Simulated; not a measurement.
# HfO2 monolayer (1T): vibrational entropy S against temperature, fitted and tested on a withheld row

System: HfO2 monolayer (1T), 1 Hf and 2 O in the cell. Cell as run: a = 3.196, b = 3.196, c = 28.308 Å, angles 90.0, 90.0, 120.0°, 3 atoms. From the study “Lattice dynamics of HfO2 monolayer (1T)”.

Method: DFT LDA, scalar-relativistic, plane waves, PAW. Settings shared by all rows: cutoff 420 eV, 12×12×1 k-mesh, 6×6×1 q-mesh, fixed occupations. Values taken over the cell's volume include its vacuum. The program's warnings: phonon interpolation lacks quadrupole term and symmetry narrowed by fft grid. Without the field, the optical modes at Γ span 292 to 561 cm⁻¹. In a sheet or slab the interpolated bending branch near Γ is rough, since the rotational sum rule isn't imposed. Spin-orbit coupling is left out, which can matter for the heavy elements here. The starting cell was built on a prototype and not taken from a measurement. These are harmonic frequencies at zero temperature: anharmonic shifts, linewidths and thermal expansion are left out.

Harmonic thermodynamic functions per atom, from the density of states. Interpolated from a 6×6×1 q mesh.

Results; the value marked ? is withheld:

```csv
temperature (K),vibrational entropy S (J/mol-atom/K)
0,0.00
100,7.05
200,14.32
300,21.05
400,?
500,31.62
600,35.75
700,39.34
800,42.50
900,45.32
1000,47.86
```

**Question.** Choose a law, fit it, and give the withheld vibrational entropy S (temperature = 400 K).

**Law.** At high temperature the harmonic entropy is S = 3R [ln(T/θ₀) + 1] + b/T², with kθ₀ the geometric mean of ħω, so S − 3R ln T is a straight line in 1/T² (3R = 24.943 J/(mol K), T in K). Only rows from 300 K up are used. In symbols, S − 3R ln T = c0 + c1 (10⁴/T²), with vibrational entropy S in J/mol-atom/K.

**Fit.** Least squares on 7 rows: the means are 0.0338953 for 10⁴/T² and -123.647 for S − 3R ln T; the sums about the means are Sxx = 0.00758787 and Sxy = 0.240525. So c1 = Sxy/Sxx = 31.6987 and c0 = -123.647 − c1 × 0.0338953 = -124.721.

```csv
temperature (K),10⁴/T²,S − 3R ln T,computed,fit,computed − fit
300,0.11111,-121.2217,21.05,21.073,-0.023
500,0.04,-123.3935,31.62,31.560,0.060
600,0.027778,-123.8112,35.75,35.721,0.029
700,0.020408,-124.0662,39.34,39.332,0.008
800,0.015625,-124.2369,42.50,42.511,-0.011
900,0.012346,-124.3549,45.32,45.345,-0.025
1000,0.01,-124.4429,47.86,47.899,-0.039
```

The intercept is 3R (1 − ln θ₀), so θ₀ = exp(1 − c0/3R) = 403 K, or 280 cm⁻¹.

**Prediction.** At temperature = 400 K, 10⁴/T² = 0.0625, the fit gives S − 3R ln T = -122.7398, so the law predicts 26.708 J/mol-atom/K. The computed value is 26.78 J/mol-atom/K, 0.072 above the prediction (0.3 % of it). The row lies between fitted rows, so this is an interpolation.

Cost of the run (DFPT phonons, LDA, HfO2, 3 atoms, k-mesh 12×12×1, cutoff 420 eV, q-mesh 6×6×1): 6.4 min of wall time on 8 threads of Arm Neoverse V2, shared host.

[Logs are printed without paths, hosts, clocks, repeated set-up lines and the standing remarks that a program may print on its own settings, such as how far it seeks lower states.]

[Hosts, paths, dates, database ids (printed as entryN), source tags and the programs' standing remarks are cut or masked in the printed files.]
